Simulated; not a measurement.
# Phonons of Ta(100) film of 4 layers

Question: is the lattice of Ta(100) film of 4 layers stable, and if so, what are its coupling constant and resistivity?

Method: DFT LDA, scalar-relativistic, plane waves, PAW.

## Step 1: Starting point

The cell holds 4 atoms: 4 Ta. Cell: a = 3.310 Å, b = 3.310 Å, c = 15.965 Å, α = 90.0°, β = 90.0°, γ = 90.0°. It derives from Ta. Vacuum lies along c.

## Step 2: Rough relaxation

The start is far from rest, so a relaxation with loose thresholds does the first part.

input.yaml

```yaml
crystal:
  lattice:
    - [3.31, 0.0, 0.0]
    - [0.0, 3.31, 0.0]
    - [0.0, 0.0, 15.965]
  atoms:
    - { symbol: Ta, position: [0.0, 0.0, 0.3445036] }
    - { symbol: Ta, position: [0.5, 0.5, 0.44816787] }
    - { symbol: Ta, position: [0.0, 0.0, 0.55183213] }
    - { symbol: Ta, position: [0.5, 0.5, 0.6554964] }
  periodic: [true, true, false]
kpoints:
  mp_grid: { grid: [6, 6, 1] }
hamiltonian:
  xc: lda
scf:
  occupations: { method: gaussian, width: 0.1 }
output:
  forces: true
  stress: true
  eigenvalues: true
relax:
  adjacent_minimum: "off"
  f_tol: 0.05
  max_steps: 80
  cell: { stress_2d_tol: 0.02 }
```

Run with:

```
$ dft run input.yaml --threads 4 --pin off --max-ram 16384MiB --backend cpu --events-out ev --progress --plain --runs-dir out
```

Numbers of over 12 decimals in the logs are rounded to 6 here.

Output:

```text
Warning: crystal.periodic: the lattice vector that does not repeat stood 0.000° off the slab's normal, 15.965 Å along it as the deck builds it. The run solves the slab on a vector along the normal, 33.730 Å long, with every atom where it was (on the deck's vector they left 11.00 Å outside them, and the widest stretch free of ions among them is 1.66 Å). A fractional position that the run reports is one of the run's ce [...]
The last accepted step is kept in <dir> (removed where the run ends without a failure and the disk answers)
crystal.periodic: the lattice vector that does not repeat stood 0.000° off the slab's normal, 15.965 Å along it as the deck builds it. The run solves the slab on a vector along the normal, 33.730 Å long, with every atom where it was (on the deck's vector they left 11.00 Å outside them, and the widest stretch free of ions among them is 1.66 Å). A fractional position that the run reports is one of the run's cell, which [...]
Engine: dft, aarch64-unknown-linux-gnu
Pseudopotentials: kind: paw
Pseudopotential: Ta, paw, valence charge 13, recommended cutoff 420 eV (normal), Ta.paw
Functional definition: SPW92
  exchange = slater_x
  correlation = pw_c
Crystal: 4 atoms, lattice volume = 369.549 Å³
Basis set: ecut = 420 eV, 7297 PW (Γ)
Bands: 32, of which v1, the nominal top of the filled ones, is band 26 counted from 1 (25 counted from 0)
Symmetry: 16 space group operations
Space group: P4/nmm (ITA 129), of the structure as read, at distance tolerance 7.2e-5 Å
k-points: 10 of 36
Non-local potential: Ta, projectors of the file, l = 0: 3, l = 1: 2, l = 2: 2, l = 3: 1
PAW form: soft (Blöchl's): semilocal exchange-correlation on the pseudo side does not see the compensation charge
PAW frozen core: Ta, regenerated for the run's functional, and the local potential with it (the file was generated under x = pbe(κ = 0.804, μ = 0.219515), c = pbe(β = 0.066725))
PAW one-centre angular grid: Ta, 590 points (default); XC on 64 Gauss nodes
Initial density: superposition of atomic densities (neutral atoms: chi_scale 0, normalization atom), corrected by the library's trained network
Initial wavefunctions: pseudopotential atomic-orbital guess
Functional: x = slater, c = lda
SCF iter   1: F=—  HF=-38725.756578 eV  |F-HF|=—  |Δ(HF+E_count)|=         —  Δρ=6.35e-3  dr2=8.69e-1  ethr=1.77e-3  ⟨swp⟩=11.0  Hψ=1968  notcnv=0
preconditioner: auto → LDOS  [metal: Δε(μ)=0.103 eV  Ē_g=3.317 eV  σ=0.100 eV  W_gap=0.50  n_scr=40 (ndim 8)  ℏωp=8.6 eV  f_vac=0.713  D(μ)=4.29/eV (n_scr^D=14)  β→1.0]
SCF iter   2: F=—  HF=-38725.741822 eV  |F-HF|=—  |Δ(HF+E_count)|=   1.48e-2  Δρ=5.88e-3  dr2=9.53e-1  ethr=1.67e-3  ⟨swp⟩=3.8  Hψ=657  notcnv=0  defer=6
SCF iter   3: F=—  HF=-38725.676475 eV  |F-HF|=—  |Δ(HF+E_count)|=   6.53e-2  Δρ=1.21e-3  dr2=3.10e-2  ethr=1.67e-3  ⟨swp⟩=3.0  Hψ=467  notcnv=0  defer=6
SCF iter   4: F=—  HF=-38725.675804 eV  |F-HF|=—  |Δ(HF+E_count)|=   6.71e-4  Δρ=4.97e-4  dr2=1.09e-3  ethr=5.96e-5  ⟨swp⟩=2.9  Hψ=541  notcnv=0  defer=6
SCF iter   5: F=—  HF=-38725.675528 eV  |F-HF|=—  |Δ(HF+E_count)|=   2.76e-4  Δρ=1.45e-4  dr2=1.70e-4  ethr=2.10e-6  ⟨swp⟩=3.6  Hψ=640  notcnv=0  defer=6
SCF iter   6: F=—  HF=-38725.675558 eV  |F-HF|=—  |Δ(HF+E_count)|=   3.05e-5  Δρ=4.64e-5  dr2=2.83e-5  ethr=3.27e-7  ⟨swp⟩=3.1  Hψ=606  notcnv=0  defer=6
SCF iter   7: F=—  HF=-38725.675522 eV  |F-HF|=—  |Δ(HF+E_count)|=   3.69e-5  Δρ=1.83e-5  dr2=4.21e-6  ethr=5.43e-8  ⟨swp⟩=3.3  Hψ=597  notcnv=0  defer=6
SCF iter   8: F=—  HF=-38725.675521 eV  |F-HF|=—  |Δ(HF+E_count)|=   1.09e-7  Δρ=3.46e-6  dr2=2.62e-7  ethr=8.10e-9  ⟨swp⟩=3.6  Hψ=626  notcnv=0  defer=6
SCF iter   9: F=-38725.675521 eV  HF=-38725.675521 eV  |F-HF|=3.85e-9  |Δ(HF+E_count)|=   3.42e-8  Δρ=1.52e-6  dr2=1.50e-8  ethr=1.92e-10  ⟨swp⟩=16.0  Hψ=1843  notcnv=0
SCF 1 converged in 9 iterations: F = -38725.675521 eV  dr2 = 1.50e-8
  greatest PAW one-centre occupation: 1.000 electrons in one spin orbital (limit 2), on the Ta atom at site 2 (counted from 0), in its partial waves of l = 0
relax step   1: F+E_penalty+E_count = -38725.67552146 eV  Δ(F+E_penalty+E_count) = +0.000e0 eV  max|allowed force component| = 1.580e0 eV/Å  Δτ_max = 0.0000 Å  P = -16.211 N/m  Ω = 369.549 Å³  fix = [c, alpha, beta]  reactions: c -0.000 N/m  (9 SCF iters, dr2 threshold 1.00e-7 eV, accepted)
Crystal: 4 atoms, lattice volume = 346.492 Å³
Basis set: ecut = 420 eV, 6801 PW (Γ)
Initial density: handed on by an earlier stage of this run
Initial wavefunctions: those handed on with the density
SCF iter   1: F=—  HF=-38726.504604 eV  |F-HF|=—  |Δ(HF+E_count)|=         —  Δρ=1.29e-2  dr2=3.03e0  ethr=3.10e-3  ⟨swp⟩=17.0  Hψ=2344  notcnv=0
preconditioner: auto → LDOS  [metal: Δε(μ)=0.043 eV  Ē_g=3.900 eV  σ=0.100 eV  W_gap=0.23  n_scr=32 (ndim 8)  ℏωp=8.9 eV  f_vac=0.727  D(μ)=9.47/eV (n_scr^D=66)  β→1.0]
SCF iter   2: F=—  HF=-38726.291977 eV  |F-HF|=—  |Δ(HF+E_count)|=   2.13e-1  Δρ=8.36e-3  dr2=2.87e-1  ethr=3.10e-3  ⟨swp⟩=3.7  Hψ=597  notcnv=0  defer=6
SCF iter   3: F=—  HF=-38726.242770 eV  |F-HF|=—  |Δ(HF+E_count)|=   4.92e-2  Δρ=2.09e-3  dr2=9.18e-2  ethr=5.53e-4  ⟨swp⟩=3.4  Hψ=634  notcnv=0  defer=6
SCF iter   4: F=—  HF=-38726.238791 eV  |F-HF|=—  |Δ(HF+E_count)|=   3.98e-3  Δρ=7.94e-4  dr2=5.86e-3  ethr=1.77e-4  ⟨swp⟩=2.1  Hψ=456  notcnv=0  defer=6
SCF iter   5: F=—  HF=-38726.238300 eV  |F-HF|=—  |Δ(HF+E_count)|=   4.91e-4  Δρ=2.19e-4  dr2=3.40e-4  ethr=1.13e-5  ⟨swp⟩=3.1  Hψ=549  notcnv=0  defer=6
SCF iter   6: F=—  HF=-38726.238304 eV  |F-HF|=—  |Δ(HF+E_count)|=   4.48e-6  Δρ=5.93e-5  dr2=2.72e-5  ethr=6.53e-7  ⟨swp⟩=3.3  Hψ=653  notcnv=0  defer=6
SCF iter   7: F=—  HF=-38726.238304 eV  |F-HF|=—  |Δ(HF+E_count)|=   9.59e-7  Δρ=2.03e-5  dr2=4.29e-6  ethr=5.23e-8  ⟨swp⟩=3.5  Hψ=637  notcnv=0  defer=6
SCF iter   8: F=-38726.238304 eV  HF=-38726.238304 eV  |F-HF|=8.40e-8  |Δ(HF+E_count)|=   8.64e-7  Δρ=6.28e-6  dr2=3.43e-7  ethr=7.69e-10  ⟨swp⟩=14.9  Hψ=2416  notcnv=0
SCF 2 converged in 8 iterations: F = -38726.238304 eV  dr2 = 3.43e-7
relax step   2: F+E_penalty+E_count = -38726.23830449 eV  Δ(F+E_penalty+E_count) = -5.628e-1 eV  max|allowed force component| = 4.578e-1 eV/Å  Δτ_max = 0.1949 Å  P = +1.928 N/m  Ω = 346.492 Å³  energy of the carried Pulay correction = +1.083e-3 eV  fix = [c, alpha, beta]  reactions: c +0.000 N/m  (8 SCF iters, dr2 threshold 4.00e-7 eV, accepted)
Crystal: 4 atoms, lattice volume = 342.507 Å³
Basis set: ecut = 420 eV, 6745 PW (Γ)
iter 1 solved again at ethr=9.04e-4 eV; its pass at ethr=3.10e-3 eV (dr2=4.70e-1 eV) is discarded
[...]
SCF iter   8: F=-38726.298662 eV  HF=-38726.298662 eV  |F-HF|=2.12e-8  |Δ(HF+E_count)|=   7.63e-8  Δρ=2.67e-6  dr2=6.18e-8  ethr=7.69e-10  ⟨swp⟩=13.9  Hψ=1950  notcnv=0
SCF 3 converged in 8 iterations: F = -38726.298662 eV  dr2 = 6.18e-8
relax step   3: F+E_penalty+E_count = -38726.29866236 eV  Δ(F+E_penalty+E_count) = -6.036e-2 eV  max|allowed force component| = 5.434e-1 eV/Å  Δτ_max = 0.1015 Å  P = -1.950 N/m  Ω = 342.507 Å³  energy of the carried Pulay correction = +1.277e-3 eV  fix = [c, alpha, beta]  reactions: c -0.000 N/m  (8 SCF iters, dr2 threshold 4.00e-7 eV, accepted)
[...]
relax step   4: F+E_penalty+E_count = -38726.35736243 eV  Δ(F+E_penalty+E_count) = -5.870e-2 eV  max|allowed force component| = 7.021e-1 eV/Å  Δτ_max = 0.1952 Å  P = -6.315 N/m  Ω = 328.792 Å³  energy of the carried Pulay correction = +1.963e-3 eV  fix = [c, alpha, beta]  reactions: c -0.000 N/m  (10 SCF iters, dr2 threshold 4.00e-7 eV, accepted)
[...]
relax step   5: F+E_penalty+E_count = -38726.42202244 eV  Δ(F+E_penalty+E_count) = -6.466e-2 eV  max|allowed force component| = 7.446e-1 eV/Å  Δτ_max = 0.0898 Å  P = -4.564 N/m  Ω = 317.284 Å³  energy of the carried Pulay correction = +2.560e-3 eV  fix = [c, alpha, beta]  reactions: c -0.000 N/m  (9 SCF iters, dr2 threshold 4.00e-7 eV, accepted)
[...]
relax step   6: F+E_penalty+E_count = -38726.33442262 eV  Δ(F+E_penalty+E_count) = +8.760e-2 eV  max|allowed force component| = 1.774e0 eV/Å  Δτ_max = 0.0739 Å  P = +5.540 N/m  Ω = 304.190 Å³  energy of the carried Pulay correction = +3.264e-3 eV  fix = [c, alpha, beta]  (7 SCF iters, dr2 threshold 4.00e-7 eV, rejected (line search))
[...]
relax step   7: F+E_penalty+E_count = -38726.47552816 eV  Δ(F+E_penalty+E_count) = -5.351e-2 eV  max|allowed force component| = 9.746e-2 eV/Å  Δτ_max = 0.0257 Å  P = -0.952 N/m  Ω = 310.889 Å³  energy of the carried Pulay correction = +2.900e-3 eV  fix = [c, alpha, beta]  reactions: c -0.000 N/m  (11 SCF iters, accepted)
[...]
relax step   8: F+E_penalty+E_count = -38726.47717921 eV  Δ(F+E_penalty+E_count) = -1.651e-3 eV  max|allowed force component| = 1.790e-2 eV/Å  Δτ_max = 0.0068 Å  P = -0.154 N/m  Ω = 310.060 Å³  energy of the carried Pulay correction = +2.945e-3 eV  fix = [c, alpha, beta]  reactions: c -0.000 N/m  (6 SCF iters, dr2 threshold 4.00e-7 eV, accepted)
[...]
relax step   9: F+E_penalty+E_count = -38726.47723275 eV  Δ(F+E_penalty+E_count) = -5.355e-5 eV  max|allowed force component| = 7.488e-3 eV/Å  Δτ_max = 0.0025 Å  P = +0.016 N/m  Ω = 309.953 Å³  energy of the carried Pulay correction = +2.951e-3 eV  fix = [c, alpha, beta]  reactions: c +0.000 N/m  (6 SCF iters, dr2 threshold 2.65e-8 eV, accepted)
Initial wavefunctions: pseudopotential atomic-orbital guess (no wavefunctions were taken with the density)
iter 1 solved again at ethr=1.58e-6 eV; its pass at ethr=3.10e-3 eV (dr2=8.24e-4 eV) is discarded
SCF iter   1: F=—  HF=-38726.475844 eV  |F-HF|=—  |Δ(HF+E_count)|=         —  Δρ=3.93e-5  dr2=5.09e-7  ethr=1.58e-6  ⟨swp⟩=6.2  Hψ=3482  notcnv=0
eigensolver tolerance schedule: the retry pair's looser diagonalisation over-reported the residual by 1618.77 of it (diagonalisation noise at 4.81 of the residual, at the tolerance the schedule requests for it); recorded, not acted on — ethr = c·dr2/N_el stays at c = 1.0e-1
preconditioner: auto → LDOS  [insulator: Δε(μ)=0.142 eV  Ē_g=3.718 eV  σ=0.100 eV  W_gap=0.52  n_scr=20 (ndim 8)  ℏωp=9.4 eV  f_vac=0.703  D(μ)=4.75/eV (n_scr^D=16)  ε∞_Penn≈7.4  β→1.0]
SCF iter   2: F=—  HF=-38726.475808 eV  |F-HF|=—  |Δ(HF+E_count)|=   3.68e-5  Δρ=2.96e-6  dr2=2.09e-7  ethr=9.78e-10  ⟨swp⟩=5.4  Hψ=1093  notcnv=0
SCF iter   3: F=—  HF=-38726.475808 eV  |F-HF|=—  |Δ(HF+E_count)|=   1.09e-8  Δρ=1.64e-6  dr2=8.03e-8  ethr=4.02e-10  ⟨swp⟩=3.7  Hψ=670  notcnv=0
SCF iter   4: F=—  HF=-38726.475808 eV  |F-HF|=—  |Δ(HF+E_count)|=   5.36e-9  Δρ=7.03e-7  dr2=1.43e-8  ethr=1.54e-10  ⟨swp⟩=2.0  Hψ=400  notcnv=0
SCF iter   5: F=—  HF=-38726.475808 eV  |F-HF|=—  |Δ(HF+E_count)|=  3.27e-10  Δρ=1.72e-7  dr2=8.87e-10  ethr=2.74e-11  ⟨swp⟩=2.9  Hψ=541  notcnv=0
SCF iter   6: F=—  HF=-38726.475808 eV  |F-HF|=—  |Δ(HF+E_count)|=  8.73e-11  Δρ=3.50e-8  dr2=2.91e-12  ethr=1.00e-12  ⟨swp⟩=15.7  Hψ=3219  notcnv=0
SCF iter   7: F=-38726.475808 eV  HF=-38726.475808 eV  |F-HF|=6.55e-11  |Δ(HF+E_count)|=  6.55e-11  Δρ=1.39e-8  dr2=2.32e-12  ethr=1.00e-12  ⟨swp⟩=7.5  Hψ=1626  notcnv=0
SCF 10 converged in 7 iterations: F = -38726.475808 eV  dr2 = 2.32e-12
relax step  10: F+E_penalty+E_count = -38726.47580771 eV  Δ(F+E_penalty+E_count) = +1.425e-3 eV  max|allowed force component| = 7.489e-3 eV/Å  Δτ_max = 0.0000 Å  P = -0.004 N/m  Ω = 309.953 Å³  fix = [c, alpha, beta]  reactions: c -0.000 N/m  stress off target by 4.01e-3 N/m on what of the cell is left free  SCF on the basis re-selected at this cell (its energy is not comparable with the rows above)  (7 SCF iters)
basis re-selected at this cell: Δ(F+E_penalty+E_count) = +1.425e-3 eV, ΔP = -0.020 N/m vs the last step (what re-selecting the basis moved, of the pressure what is left beyond the Pulay correction that the steps carried, after the strain that the cell walked since its last selection, with what the two solves' SCF thresholds leave and, on support functions, any second-order correction that the steps lacked; it is no m [...]
SCF converged after 7 iterations
Free energy (F): -38726.475808 eV
Harris-Foulkes:  -38726.475808 eV  (|F-HF|=6.55e-11)
Internal energy: -38726.452035 eV  (E = F + TS)
E sigma→0 (E₀):  -38726.463921 eV
Entropy (-TS):   -0.023773 eV (-5.943 meV/atom)
Fermi energy:    -4.411980 eV
--- Per-component energies (eV) ---
  E_band       = -1643.789350
  E_kinetic    = 1467.129257
  E_local      = -164220.969643  (includes V_loc(G=0)·N_el)
  E_nonlocal   = 84.596512
  E_hartree    = 81155.770148
  E_xc         = -865.396966
  E_vxc        = -813.736218  (∫ρ·V_xc dr)
  E_paw        = -32596.137222  (= ΣΔE_a)
  E_vpaw       = -472.350527  (= ΣTr[D̂ρ^β])
  E_aug_tail   = 0.000603  (compensation charges beyond the density's cutoff)
  E_ewald      = 76247.519665
  E_core_change = 1.035611  (= ΣΔE_core)
  E_smearing   = -0.023773  (= −TS)
  E_closure    = 0.000000  (closes the sum)
  Σ components = -38726.475808   (vs F -38726.475808, Δ=0.00e0)
--- Forces (eV/Å), atoms counted from 1 ---
  atom   1  Ta     0.00000000    -0.00000000    -0.00314895
  atom   2  Ta     0.00000000    -0.00000000    -0.00748919
  atom   3  Ta    -0.00000000     0.00000000     0.00748919
  atom   4  Ta    -0.00000000     0.00000000     0.00314895
  max |Σ_I F_I| component: 8.67e-19 eV/Å
--- 2D stress c σ (N/m, compression-positive) ---
       -0.004012       0.000000      -0.000000
        0.000000      -0.004012       0.000000
       -0.000000       0.000000      -0.000000
  P = ½ c Tr σ = -0.0040 N/m
--- Band table (eV; the first three rows and the last of 10) ---
  k-point 0: bands = [... 22 lower, -5.5885, -5.0302, -4.6778, -4.3769, -4.3769, -3.4396, -3.4396, -3.3753, ... 2 higher]
  k-point 1: bands = [... 22 lower, -5.6670, -5.1732, -4.9089, -4.4030, -4.1403, -3.9327, -3.6501, -2.9276, ... 2 higher]
  k-point 2: bands = [... 22 lower, -5.2640, -5.2582, -5.0397, -4.9827, -4.8875, -3.5538, -3.5224, -3.5007, ... 2 higher]
  k-point 9: bands = [... 22 lower, -6.5496, -6.5496, -4.5448, -4.5448, -1.8313, -1.8313, -1.7332, -1.7332, ... 2 higher]
--- Relaxed structure (9 steps of the walk, 8 accepted, 1 SCFs on fresh bases) ---
  F+E_penalty+E_count = -38726.47580771 eV   max|allowed force component| = 7.489e-3 eV/Å   (the final SCF, on the basis selected at the relaxed cell)
  cell:  # Å, volume = 309.9535 Å³
    - [3.031378, 0, 0]
    - [0, 3.031378, 0]
    - [0, 0, 33.730000104]
  atoms:
    - { symbol: Ta, position: [0, 0, 0.157673] }
    - { symbol: Ta, position: [0.5, 0.5, 0.210455] }
    - { symbol: Ta, position: [0, 0, 0.262862] }
    - { symbol: Ta, position: [0.5, 0.5, 0.315644] }
```

The job ended after 19 s (4 threads of Arm Neoverse V2, shared host; peak memory 0.64 GiB).

The steps of the relaxation:

```
step  energy less that of the first step (eV)  largest force component (eV/Å)  volume (Å³)
   1                                   0.0000                          1.5803       369.55
   2                                  -0.5628                          0.4578       346.49
   3                                  -0.6231                          0.5434       342.51
   4                                  -0.6818                          0.7021       328.79
   5                                  -0.7465                          0.7446       317.28
   6                                  -0.6589                          1.7744       304.19
   7                                  -0.8000                          0.0975       310.89
   8                                  -0.8017                          0.0179       310.06
   9                                  -0.8017                          0.0075       309.95
 10*                                  -0.8003                          0.0075       309.95
```

Relaxation steps marked * repeat the geometry before them on a plane-wave basis chosen anew for their cell, so energy and pressure can jump there. Relaxation step 6 was tried and not accepted.

Forces are held to the 16 operations that the run works with; a distortion that breaks them can't arise in this run.

| cell as run | before | after | change |
| --- | --- | --- | --- |
| a (Å) | 3.310 | 3.031 | -8.4 % |
| b (Å) | 3.310 | 3.031 | -8.4 % |

The atoms that moved most (Å, along periodic axes as changes of fractional coordinates times the final cell, across vacuum about the mean position):

```
atom     dx     dy      dz  length
 Ta4  0.000  0.000   0.182   0.182
 Ta1  0.000  0.000  -0.182   0.182
 Ta2  0.000  0.000  -0.056   0.056
 Ta3  0.000  0.000   0.056   0.056
```

Final coordinates:

```xyz
4
Lattice="3.0314 0.0000 0.0000 0.0000 3.0314 0.0000 0.0000 0.0000 33.7300" Properties=species:S:1:pos:R:3
Ta    0.0000    0.0000    5.3183
Ta    1.5157    1.5157    7.0987
Ta    0.0000    0.0000    8.8663
Ta    1.5157    1.5157   10.6467
```

Numbers from this step:

| Item | Value |
| --- | --- |
| metallic on mesh | yes |
| gap on the k-mesh | 0 eV |

The relaxation ends with a largest force component of 0.0075 eV/Å.

(Continued in part 2 of 3.)

[Logs are printed without paths, hosts, clocks, repeated set-up lines and the standing remarks that a program may print on its own settings, such as how far it seeks lower states.]

[Hosts, paths, dates, database ids (printed as entryN), source tags and the programs' standing remarks are cut or masked in the printed files.]
